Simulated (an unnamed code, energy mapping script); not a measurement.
# LaGdBr2O2 monolayer: energy mapping under LDA+U (1.5 eV)

How strongly do the moments of LaGdBr2O2 monolayer couple under LDA+U (1.5 eV)? The plan is to run several orders and fit a Heisenberg model.

Main program and level: unnamed code; LDA with U = 1.5 eV on Gd f, ortho-atomic projectors; plane waves, U on orthogonalised atomic orbitals unless named otherwise, collinear spin, no spin–orbit coupling.

## Step 1: The structure

The cell holds 6 atoms: 1 La, 1 Gd, 2 Br and 2 O. Its edges and angles: a = 4.035 Å, b = 4.035 Å, c = 20.621 Å, α = 90.0°, β = 90.0°, γ = 90.0°. It derives from LaGdBr2O2. one layer cut from the bulk crystal, unrelaxed, 15 A of vacuum. Vacuum lies along c.

The cell comes from a database of computed structures, and need not be the one that the compound takes in experiment.

The U corrects the self-interaction that lets semilocal functionals spread d and f electrons too far. Its value here is typed, not computed.

## Step 2: Which atoms carry moments

One run in the crystal's own cell, under LDA with U = 4.8 eV on Gd f, ortho-atomic projectors, shows which elements keep a moment. Transition or f elements with 0.3 μB or more enter the spin model; moments induced on other atoms do not.

input.yaml

```yaml
crystal:
  lattice:
    - [4.034636, 0.0, 0.0]
    - [0.0, 4.034636, 0.0]
    - [0.0, 0.0, 20.620559]
  atoms:
    - { symbol: La, position: [0.0, 0.0, 0.44147] }
    - { symbol: Gd, position: [0.5, 0.5, 0.557087], spin: 7.0 }
    - { symbol: Br, position: [0.5, 0.5, 0.363715] }
    - { symbol: O, position: [0.5, 0.0, 0.502741] }
    - { symbol: O, position: [0.0, 0.5, 0.502741] }
    - { symbol: Br, position: [0.0, 0.0, 0.636285] }
magnetization:
  spin_polarized: true
kpoints:
  mp_grid: { grid: [6, 6, 1] }
hamiltonian:
  xc: lda
  hubbard:
    sites: [{ species: Gd, l: f, u_eff: 4.8 }]
    projectors: ortho-atomic
scf:
  occupations: { method: fermi_dirac, width: 0.05 }
output:
  eigenvalues: true
```

On the command line:

```bash
> dft run input.yaml --threads 4 --pin off --max-ram 8192MiB --backend cpu --events-out ev --progress --plain --runs-dir out
```

Numbers of over 12 decimals in the logs are rounded to 6 here.

What it wrote:

```text
Engine: dft, aarch64-unknown-linux-gnu
Pseudopotentials: kind: paw
Pseudopotential: La, paw, valence charge 11, recommended cutoff 420 eV (normal), La.paw
Pseudopotential: Gd, paw, valence charge 18, recommended cutoff 420 eV (normal), Gd.paw
Pseudopotential: Br, paw, valence charge 7, recommended cutoff 420 eV (normal), Br.paw
Pseudopotential: O, paw, valence charge 6, recommended cutoff 420 eV (normal), O.paw
Functional definition: SPW92
  exchange = slater_x
  correlation = pw_c
Crystal: 6 atoms, lattice volume = 335.667 Å³
Basis set: ecut = 420 eV, 6573 PW (Γ)
Bands: 38, of which v1, the nominal top of the filled ones, is band 28 counted from 1 (27 counted from 0)
Symmetry: 8 space group operations
Space group: P4mm (ITA 99), of the structure as read, at distance tolerance 6.9e-5 Å
Magnetic group: BNS 99.163 (UNI 823), of the structure as read, at distance tolerance 6.9e-5 Å
k-points: 10 of 36
Non-local potential: La, projectors of the file, l = 0: 3, l = 1: 2, l = 2: 2, l = 3: 3
Non-local potential: Gd, projectors of the file, l = 0: 3, l = 1: 2, l = 2: 2, l = 3: 3
Non-local potential: Br, projectors of the file, l = 0: 2, l = 1: 2, l = 2: 2
Non-local potential: O, projectors of the file, l = 0: 2, l = 1: 2, l = 2: 1
PAW form: soft (Blöchl's): semilocal exchange-correlation on the pseudo side does not see the compensation charge
PAW frozen core: La, regenerated for the run's functional, and the local potential with it (the file was generated under x = pbe(κ = 0.804, μ = 0.219515), c = pbe(β = 0.066725))
PAW frozen core: Gd, regenerated for the run's functional, and the local potential with it (the file was generated under x = pbe(κ = 0.804, μ = 0.219515), c = pbe(β = 0.066725))
PAW frozen core: Br, regenerated for the run's functional, and the local potential with it (the file was generated under x = pbe(κ = 0.804, μ = 0.219515), c = pbe(β = 0.066725))
PAW frozen core: O, regenerated for the run's functional, and the local potential with it (the file was generated under x = pbe(κ = 0.804, μ = 0.219515), c = pbe(β = 0.066725))
PAW one-centre angular grid: La, 590 points (default); XC on 64 Gauss nodes
PAW one-centre angular grid: Gd, 590 points (default); XC on 64 Gauss nodes
PAW one-centre angular grid: Br, 110 points (default); XC on 64 Gauss nodes
PAW one-centre angular grid: O, 110 points (default); XC on 64 Gauss nodes
Initial density: superposition of atomic densities (neutral atoms: chi_scale 0, normalization atom)
Starting moments: Σ|m| = 7 μB on 1 of 6 sites
Initial wavefunctions: pseudopotential atomic-orbital guess
Functional: x = slater, c = lda
[...]
SCF iter   8: F=—  HF=-21713.476548 eV  |F-HF|=—  |Δ(HF+E_count)|=   1.38e-6  Δρ=9.52e-6 (↑8.52e-6 ↓9.52e-6)  dr2=6.78e-7  dr2_m=8.78e-8  M=7.000 μB ∫|m|=7.108 μB  β_m=0.67  ethr=1.94e-8  ⟨swp⟩=2.5  Hψ=1314  notcnv=0  defer=45
SCF iter   9: F=—  HF=-21713.476548 eV  |F-HF|=—  |Δ(HF+E_count)|=   3.30e-7  Δρ=3.62e-6 (↑3.62e-6 ↓2.96e-6)  dr2=9.26e-8  dr2_m=1.66e-8  M=7.000 μB ∫|m|=7.108 μB  β_m=0.75  ethr=1.23e-9  ⟨swp⟩=2.0  Hψ=1241  notcnv=0  defer=45
iter 10 did not close the SCF: its close was put off for the exchange–correlation potential of the local minority spin (scf_convergence_deferred on its scf_iter line)
SCF iter  10: F=-21713.476548 eV  HF=-21713.476548 eV  |F-HF|=3.70e-9  |Δ(HF+E_count)|=   3.61e-8  Δρ=8.23e-7 (↑6.61e-7 ↓8.23e-7)  dr2=5.57e-9  dr2_m=1.02e-9  M=7.000 μB ∫|m|=7.108 μB  β_m=0.77  ethr=1.68e-10  ⟨swp⟩=13.3  Hψ=4125  notcnv=0
SCF iter  11: F=-21713.476548 eV  HF=-21713.476548 eV  |F-HF|=2.04e-10  |Δ(HF+E_count)|=  2.84e-10  Δρ=2.82e-7 (↑2.82e-7 ↓1.89e-7)  dr2=2.65e-10  dr2_m=1.21e-10  M=7.000 μB ∫|m|=7.108 μB  ethr=1.01e-11  ⟨swp⟩=1.0  Hψ=2190  notcnv=0
SCF 1 converged in 11 iterations: F = -21713.476548 eV  dr2 = 2.65e-10
[...]
SCF converged after 11 iterations
Magnetization: 7.0000 μB (31.0000 up, 24.0000 down)
Absolute magnetization: 7.1079 μB (∫|ρ↑−ρ↓|, with the PAW one-centre terms)
Spin contamination: 0.0077 ħ² per cell (⟨S²⟩ above its minimum at these occupations)
Per-site moments (μB) at R_I (Å): [(0.000186027, 0.981876), (6.852336, 0.951921), (0.000179253, 1.349946), (-0.015374, 0.951921), (-0.015374, 0.951921), (-0.014365, 1.356001)]
Free energy (F): -21713.476548 eV
Harris-Foulkes:  -21713.476548 eV  (|F-HF|=2.04e-10)
Internal energy: -21713.476548 eV  (E = F + TS)
E sigma→0 (E₀):  -21713.476548 eV
Fermi energy:    0.122388 eV
--- Per-component energies (eV) ---
  E_band       = -625.750821
  E_kinetic    = 1210.198474
  E_local      = -33070.226141  (includes V_loc(G=0)·N_el)
  E_nonlocal   = 636.835207
  E_hartree    = 15842.608643
  E_xc         = -1038.509455
  E_vxc        = -797.823303  (∫ρ·V_xc dr)
  E_hubbard    = 0.180976  (on-site DFT+U / exact-exchange correction)
  E_vhub       = -16.579801  (the Hubbard potential's part of the band-sum identity)
  E_paw        = -16105.000619  (= ΣΔE_a)
  E_vpaw       = -273.378817  (= ΣTr[D̂ρ^β])
  E_aug_tail   = 0.004952  (compensation charges beyond the density's cutoff)
  E_ewald      = 10808.222800
  E_core_change = 2.208615  (= ΣΔE_core)
  E_smearing   = -0.000000  (= −TS)
  E_closure    = 0.000000  (closes the sum)
  Σ components = -21713.476548   (vs F -21713.476548, Δ=0.00e0)
--- Band table (eV; the first three rows and the last of 20) ---
  k-point 0 ↑: bands = [... 24 lower, -3.0542, -3.0542, -2.3262, -2.3262, -1.9726, -1.8572, -1.8572, 1.9984, ... 6 higher]
  k-point 1 ↑: bands = [... 24 lower, -3.2036, -2.9916, -2.6603, -2.4208, -2.1799, -1.9225, -1.8963, 2.2371, ... 6 higher]
  k-point 2 ↑: bands = [... 24 lower, -3.5285, -3.2688, -2.8762, -2.5907, -2.1912, -2.0195, -1.9485, 2.5051, ... 6 higher]
  k-point 9 ↓: bands = [... 24 lower, 2.7099, 2.7099, 2.7252, 2.8159, 2.8159, 2.8584, 2.8935, 2.9258, ... 6 higher]
Occupation matrices written to <dir>
```

It took 11 s on 4 threads of Arm Neoverse V1, shared host; peak memory 0.78 GiB; 42 s of CPU time.

Spin moment in the sphere by atom:

| atom | spin moment in the sphere (μB) |
| --- | --- |
| La1 | 0.00 |
| Gd2 | 6.85 |
| Br3 | 0.00 |
| O4 | -0.02 |
| O5 | -0.02 |
| Br6 | -0.01 |

The run ends ferromagnetic; Gd carries the moments.

## Step 3: Seed run in the crystal's own cell

A corrected shell can settle in several orbital fillings. One parallel run, with an occupation width a fifth wider than the orders use, therefore is to supply the occupation matrices. All orders start from them.

input.yaml, the sections that differ from step 2:

```yaml
kpoints:
  mp_grid: { grid: [7, 7, 1] }
hamiltonian:
  xc: lda
  hubbard:
    sites: [{ species: Gd, l: f, u_eff: 1.5 }]
    projectors: ortho-atomic
scf:
  occupations: { method: fermi_dirac, width: 0.06 }
# crystal, magnetization, output: as in step 2
```

What it wrote:

```text
[...]
Crystal: 6 atoms, lattice volume = 335.667 Å³
Basis set: ecut = 420 eV, 6573 PW (Γ)
Bands: 38, of which v1, the nominal top of the filled ones, is band 28 counted from 1 (27 counted from 0)
Symmetry: 8 space group operations
[...]
k-points: 10 of 49
[...]
Starting moments: Σ|m| = 7 μB on 1 of 6 sites
[...]
SCF iter   1: F=—  HF=-21718.865017 eV  |F-HF|=—  |Δ(HF+E_count)|=         —  Δρ=3.74e-2 (↑3.30e-2 ↓3.74e-2)  dr2=2.32e1  dr2_m=3.18e-1  M=7.000 μB ∫|m|=7.036 μB  β_m=0.30  ethr=3.10e-3  ⟨swp⟩=7.8  Hψ=3468  notcnv=0
[...]
SCF iter  11: F=-21713.635657 eV  HF=-21713.635657 eV  |F-HF|=2.35e-9  |Δ(HF+E_count)|=   4.23e-9  Δρ=4.59e-7 (↑4.12e-7 ↓4.59e-7)  dr2=2.99e-9  dr2_m=3.25e-10  M=7.000 μB ∫|m|=7.041 μB  ethr=2.90e-11  ⟨swp⟩=14.0  Hψ=4093  notcnv=0
SCF 1 converged in 11 iterations: F = -21713.635657 eV  dr2 = 2.99e-9
[...]
SCF converged after 11 iterations
Magnetization: 7.0000 μB (31.0000 up, 24.0000 down)
Absolute magnetization: 7.0419 μB (∫|ρ↑−ρ↓|, with the PAW one-centre terms)
[...]
Per-site moments (μB) at R_I (Å): [(0.00103662, 0.981876), (6.815681, 0.951921), (0.00106348, 1.349946), (-0.000433621, 0.951921), (-0.000433621, 0.951921), (-0.0056923, 1.356001)]
Free energy (F): -21713.635657 eV
[...]
Internal energy: -21713.635657 eV  (E = F + TS)
E sigma→0 (E₀):  -21713.635657 eV
Fermi energy:    -0.266091 eV
[...]
--- Band table (eV; the first three rows and the last of 20) ---
  k-point 0 ↑: bands = [... 24 lower, -3.0382, -3.0382, -2.3156, -2.3156, -1.9685, -1.8574, -1.8574, 1.9837, ... 6 higher]
  k-point 1 ↑: bands = [... 24 lower, -3.1458, -2.9524, -2.5792, -2.3927, -2.1362, -1.9195, -1.8837, 2.1696, ... 6 higher]
  k-point 2 ↑: bands = [... 24 lower, -3.4060, -3.3052, -2.8623, -2.5544, -2.1785, -1.9659, -1.9207, 2.4364, ... 6 higher]
  k-point 9 ↓: bands = [... 24 lower, 1.4236, 1.4740, 1.4836, 1.5514, 1.5622, 1.5730, 1.6848, 2.8180, ... 6 higher]
Occupation matrices written to <dir>
```

Run time: 11 s. Hardware: 4 threads; peak memory 0.77 GiB.

This step gave:

| Item | Value |
| --- | --- |
| final state | ferromagnetic |
| electrons in the corrected shells | 7.106 e |
| largest moment | 6.816 μB |

## Step 4: Run 1 (parallel; cell A, 12 atoms)

Each cell gets its own parallel run on the same mesh, so that most of the mesh error cancels in the differences.

input.yaml

```yaml
crystal:
  lattice:
    - [4.034636, 0.0, 0.0]
    - [0.0, 8.069272, 0.0]
    - [0.0, 0.0, 20.620559]
  atoms:
    - { symbol: La, position: [0.0, 0.0, 0.44147] }
    - { symbol: La, position: [0.0, 0.5, 0.44147] }
    - { symbol: Gd, position: [0.5, 0.25, 0.557087], spin: 7.0 }
    - { symbol: Gd, position: [0.5, 0.75, 0.557087], spin: 7.0 }
    - { symbol: Br, position: [0.5, 0.25, 0.363715] }
    - { symbol: Br, position: [0.5, 0.75, 0.363715] }
    - { symbol: O, position: [0.5, 0.0, 0.502741] }
    - { symbol: O, position: [0.5, 0.5, 0.502741] }
    - { symbol: O, position: [0.0, 0.25, 0.502741] }
    - { symbol: O, position: [0.0, 0.75, 0.502741] }
    - { symbol: Br, position: [0.0, 0.0, 0.636285] }
    - { symbol: Br, position: [0.0, 0.5, 0.636285] }
magnetization:
  spin_polarized: true
kpoints:
  mp_grid: { grid: [7, 4, 1] }
hamiltonian:
  xc: lda
  hubbard:
    sites:
      - { species: Gd, l: f, u_eff: 1.5 }
      - { site: 2, l: f, u_eff: 1.5, starting_ns: [{ spin: up, occupation_matrix: gd2_major }, { spin: down, occupation_matrix: gd2_minor }] }
      - { site: 3, l: f, u_eff: 1.5, starting_ns: [{ spin: up, occupation_matrix: gd2_major }, { spin: down, occupation_matrix: gd2_minor }] }
    projectors: ortho-atomic
    occupation_matrices:
      gd2_major:
        matrix:
          - [0.999, 0.0, 0.0, 0.0, 0.0, 0.0, 0.0]
          - [0.0, 0.999, 0.0, 0.0, 0.0, 0.0, 0.0]
          - [0.0, 0.0, 0.999, 0.0, 0.0, 0.0, 0.0]
          - [0.0, 0.0, 0.0, 0.998, 0.0, 0.0, 0.0]
          - [0.0, 0.0, 0.0, 0.0, 0.999, 0.0, 0.0]
          - [0.0, 0.0, 0.0, 0.0, 0.0, 0.999, 0.0]
          - [0.0, 0.0, 0.0, 0.0, 0.0, 0.0, 0.999]
      gd2_minor:
        matrix:
          - [0.014, 0.0, 0.0, 0.0, 0.0, 0.0, 0.0]
          - [0.0, 0.009, 0.0, 0.0, 0.0, -0.003, 0.0]
          - [0.0, 0.0, 0.009, 0.0, 0.0, 0.0, 0.003]
          - [0.0, 0.0, 0.0, 0.028, 0.0, 0.0, 0.0]
          - [0.0, 0.0, 0.0, 0.0, 0.016, 0.0, 0.0]
          - [0.0, -0.003, 0.0, 0.0, 0.0, 0.019, 0.0]
          - [0.0, 0.0, 0.003, 0.0, 0.0, 0.0, 0.019]
scf:
  occupations: { method: fermi_dirac, width: 0.05 }
output:
  eigenvalues: true
  write_density: true
  write_potential: true
  elf: true
  volumetric_format: npy
```

What it wrote:

```text
[...]
Crystal: 12 atoms, lattice volume = 671.335 Å³
Basis set: ecut = 420 eV, 13119 PW (Γ)
Bands: 75, of which v1, the nominal top of the filled ones, is band 55 counted from 1 (54 counted from 0)
Symmetry: 8 space group operations
[...]
k-points: 12 of 28
[...]
Starting moments: Σ|m| = 14 μB on 2 of 12 sites
[...]
SCF iter   1: F=—  HF=-43439.696049 eV  |F-HF|=—  |Δ(HF+E_count)|=         —  Δρ=3.86e-2 (↑3.30e-2 ↓3.86e-2)  dr2=4.66e1  dr2_m=7.87e-1  M=14.000 μB ∫|m|=14.104 μB  β_m=1.00  ethr=3.10e-3  ⟨swp⟩=8.5  Hψ=7917  notcnv=0
[...]
SCF iter   8: F=—  HF=-43427.269156 eV  |F-HF|=—  |Δ(HF+E_count)|=   1.12e-3  Δρ=9.21e-5 (↑9.21e-5 ↓8.08e-5)  dr2=2.41e-4  dr2_m=5.59e-6  M=14.000 μB ∫|m|=14.082 μB  β_m=0.30  ethr=2.95e-6  ⟨swp⟩=2.0  Hψ=2633  notcnv=0  defer=219
[...]
spin-set hold released at iteration 8 (settled: charge residual and site-moment steps within their bounds): the magnetisation degrees of freedom join the quasi-Newton model from the next iteration; the mixer history was flushed
SCF iter   9: F=—  HF=-43427.269995 eV  |F-HF|=—  |Δ(HF+E_count)|=   8.39e-4  Δρ=3.95e-5 (↑3.95e-5 ↓3.12e-5)  dr2=1.88e-5  dr2_m=3.63e-6  M=14.000 μB ∫|m|=14.082 μB  β_m=0.65  ethr=2.19e-7  ⟨swp⟩=2.2  Hψ=2905  notcnv=0  defer=219
[...]
SCF iter  15: F=-43427.271374 eV  HF=-43427.271374 eV  |F-HF|=4.37e-11  |Δ(HF+E_count)|=  1.16e-10  Δρ=1.33e-7 (↑1.08e-7 ↓1.33e-7)  dr2=4.14e-10  dr2_m=2.07e-11  M=14.000 μB ∫|m|=14.082 μB  ethr=2.65e-12  ⟨swp⟩=2.0  Hψ=5102  notcnv=0
SCF 1 converged in 15 iterations: F = -43427.271374 eV  dr2 = 4.14e-10
[...]
WARN: The output density's exchange-correlation potential varies sharply where the density is thin. Do not read a vacuum level from v_tot or v_xc, or from such a field of the output density. On a cell that repeats whose density bears no net charge and no dipole along the vacuum's axis use v_es (v_loc + v_h of the components); under efield.dipole_correction with no amplitude use v_es + v_field, which holds any externa [...]
SCF converged after 15 iterations
Magnetization: 14.0000 μB (62.0000 up, 48.0000 down)
Absolute magnetization: 14.0837 μB (∫|ρ↑−ρ↓|, with the PAW one-centre terms)
[...]
Per-site moments (μB) at R_I (Å): [(0.00103723, 0.981876), (0.00103723, 0.981876), (6.815682, 0.951921), (6.815682, 0.951921), (0.0010633, 1.349946), (0.0010633, 1.349946), (-0.000436272, 0.951921), (-0.000436272, 0.951921), (-0.000436217, 0.951921), (-0.000436217, 0.951921), (-0.00569276, 1.356001), (-0.00569276, 1.356001)]
Free energy (F): -43427.271374 eV
[...]
Internal energy: -43427.271374 eV  (E = F + TS)
E sigma→0 (E₀):  -43427.271374 eV
Fermi energy:    -0.261937 eV
[...]
--- Specified on-site occupations, and those of the state reported ---
  electrons in the specified blocks: 14.2120 specified, 14.2124 found
  site 2 (l=f) ↓: largest change of an orbital's occupation 0.0004; electrons 0.1140 specified, 0.1153 found; spectral distance 0.0006
[...]
site 2 (l=f) ↑: largest change of an orbital's occupation 0.0004; electrons 6.9920 specified, 6.9909 found; spectral distance 0.0005
[...]
--- Band table (eV; the first three rows and the last of 24) ---
  k-point 0 ↑: bands = [... 51 lower, -2.7636, -2.7074, -2.6765, -2.4357, -2.3157, -2.3157, -2.2127, -1.9685, ... 16 higher]
  k-point 1 ↑: bands = [... 51 lower, -2.9308, -2.8234, -2.6340, -2.5403, -2.3757, -2.2209, -2.0934, -2.0713, ... 16 higher]
  k-point 2 ↑: bands = [... 51 lower, -3.2660, -2.8204, -2.8204, -2.5143, -2.5143, -2.1897, -2.1897, -1.9419, ... 16 higher]
  k-point 11 ↓: bands = [... 51 lower, 1.4630, 1.4952, 1.4952, 1.5375, 1.5375, 1.5578, 1.5578, 1.5856, ... 16 higher]
Occupation matrices written to <dir>
```

Elapsed: 83 s, on 4 threads; peak memory 2.4 GiB.

Spin moment in the sphere by atom:

| atom | spin moment in the sphere (μB) |
| --- | --- |
| La1 | 0.00 |
| La2 | 0.00 |
| Gd3 | 6.82 |
| Gd4 | 6.82 |
| Br5 | 0.00 |
| Br6 | 0.00 |
| O7 | 0.00 |
| O8 | 0.00 |
| O9 | 0.00 |
| O10 | 0.00 |
| Br11 | -0.01 |
| Br12 | -0.01 |

The run ends ferromagnetic.

Spin density in the cb plane at fractional x = 0.000, with atoms of La and O and Br within 0.2 Å of it.

Ten even steps from '0' (-0.71 × 1e-2 e/Å³) to '9' (1.12 × 1e-2 e/Å³), each cell a mean:
```
33333333333333333333333444443333333334443333
33333333333333333333333333433333333223333333
33333333333333333333333333444344433333333333
33333333333333333333333334465344443333333333
33333333333333333333333334594134444333333333
33333333333333333333333334680034444333333333
33333333333333333333333334586334444333333333
33333333333333333333333334444444443333333333
33333333333333333333333333443333333223333333
33333333333333333333333344433333333234433333
33333333333333333333333444443333333444443333
33333333333333333333333444443333333334443333
33333333333333333333333333433333333223333333
33333333333333333333333333444344433333333333
33333333333333333333333334465344443333333333
33333333333333333333333334594134444333333333
33333333333333333333333334680034444333333333
33333333333333333333333334586334444333333333
33333333333333333333333334444444443333333333
33333333333333333333333333443333333233333333
33333333333333333333333344433333333233433333
33333333333333333333333444443333333444443333
```
Columns run along c (16.0 Å, from fractional 0.01 to 0.79 of the cell), rows up along b (8.1 Å). Atoms in or near the plane, at fractional coordinates: La at (0.44, 0.00), La at (0.44, 0.50), O at (0.50, 0.25), O at (0.50, 0.75), Br at (0.64, 0.00), Br at (0.64, 0.50).

ELF in the cb plane at fractional x = 0.000, with atoms of La and O and Br within 0.2 Å of it. It is the smooth field of the valence electrons, not physical close to the nuclei.

Ten even steps from '0' (0.00) to '9' (0.89), each cell a mean:
```
00000000000000001597248820037961289863100000
00000000000000000389888411016998899853100000
00000000000000000136764355213789987631000000
00000000000000000001225888621356654210000000
00000000000000000000148868830012110000000000
00000000000000000000158748840000000000000000
00000000000000000000137888720134432100000000
00000000000000000014433577411588886421000000
00000000000000000269986322114899998742000000
00000000000000000598568610027983599863100000
00000000000000001696028820037950079964100000
00000000000000001597248820037961289863100000
00000000000000000389888411016997899853100000
00000000000000000137764355203799987631000000
00000000000000000001125898611366654210000000
00000000000000000000148868830011110000000000
00000000000000000000158748840000000000000000
00000000000000000000137888720134432100000000
00000000000000000014433577411578876421000000
00000000000000000268886322114899998742000000
00000000000000000498568610027984599863100000
00000000000000001695028820037940079964100000
```
Columns run along c (16.0 Å, from fractional 0.08 to 0.86 of the cell), rows up along b (8.1 Å). Atoms in or near the plane, at fractional coordinates: La at (0.44, 0.00), La at (0.44, 0.50), O at (0.50, 0.25), O at (0.50, 0.75), Br at (0.64, 0.00), Br at (0.64, 0.50).

(Continued in part 2 of 3.)

[Logs and program files are shortened in this print: banners, set-up blocks, solver, clock and traceback lines can be left out without a mark of their own.]

[Logs are printed without paths, hosts, clocks, repeated set-up lines and the standing remarks that a program may print on its own settings, such as how far it seeks lower states.]

[Hosts, paths, dates, database ids (printed as entryN), source tags and the programs' standing remarks are cut or masked in the printed files.]

[Where a cell is said to come from a database of computed structures, the database is the Materials Project.]
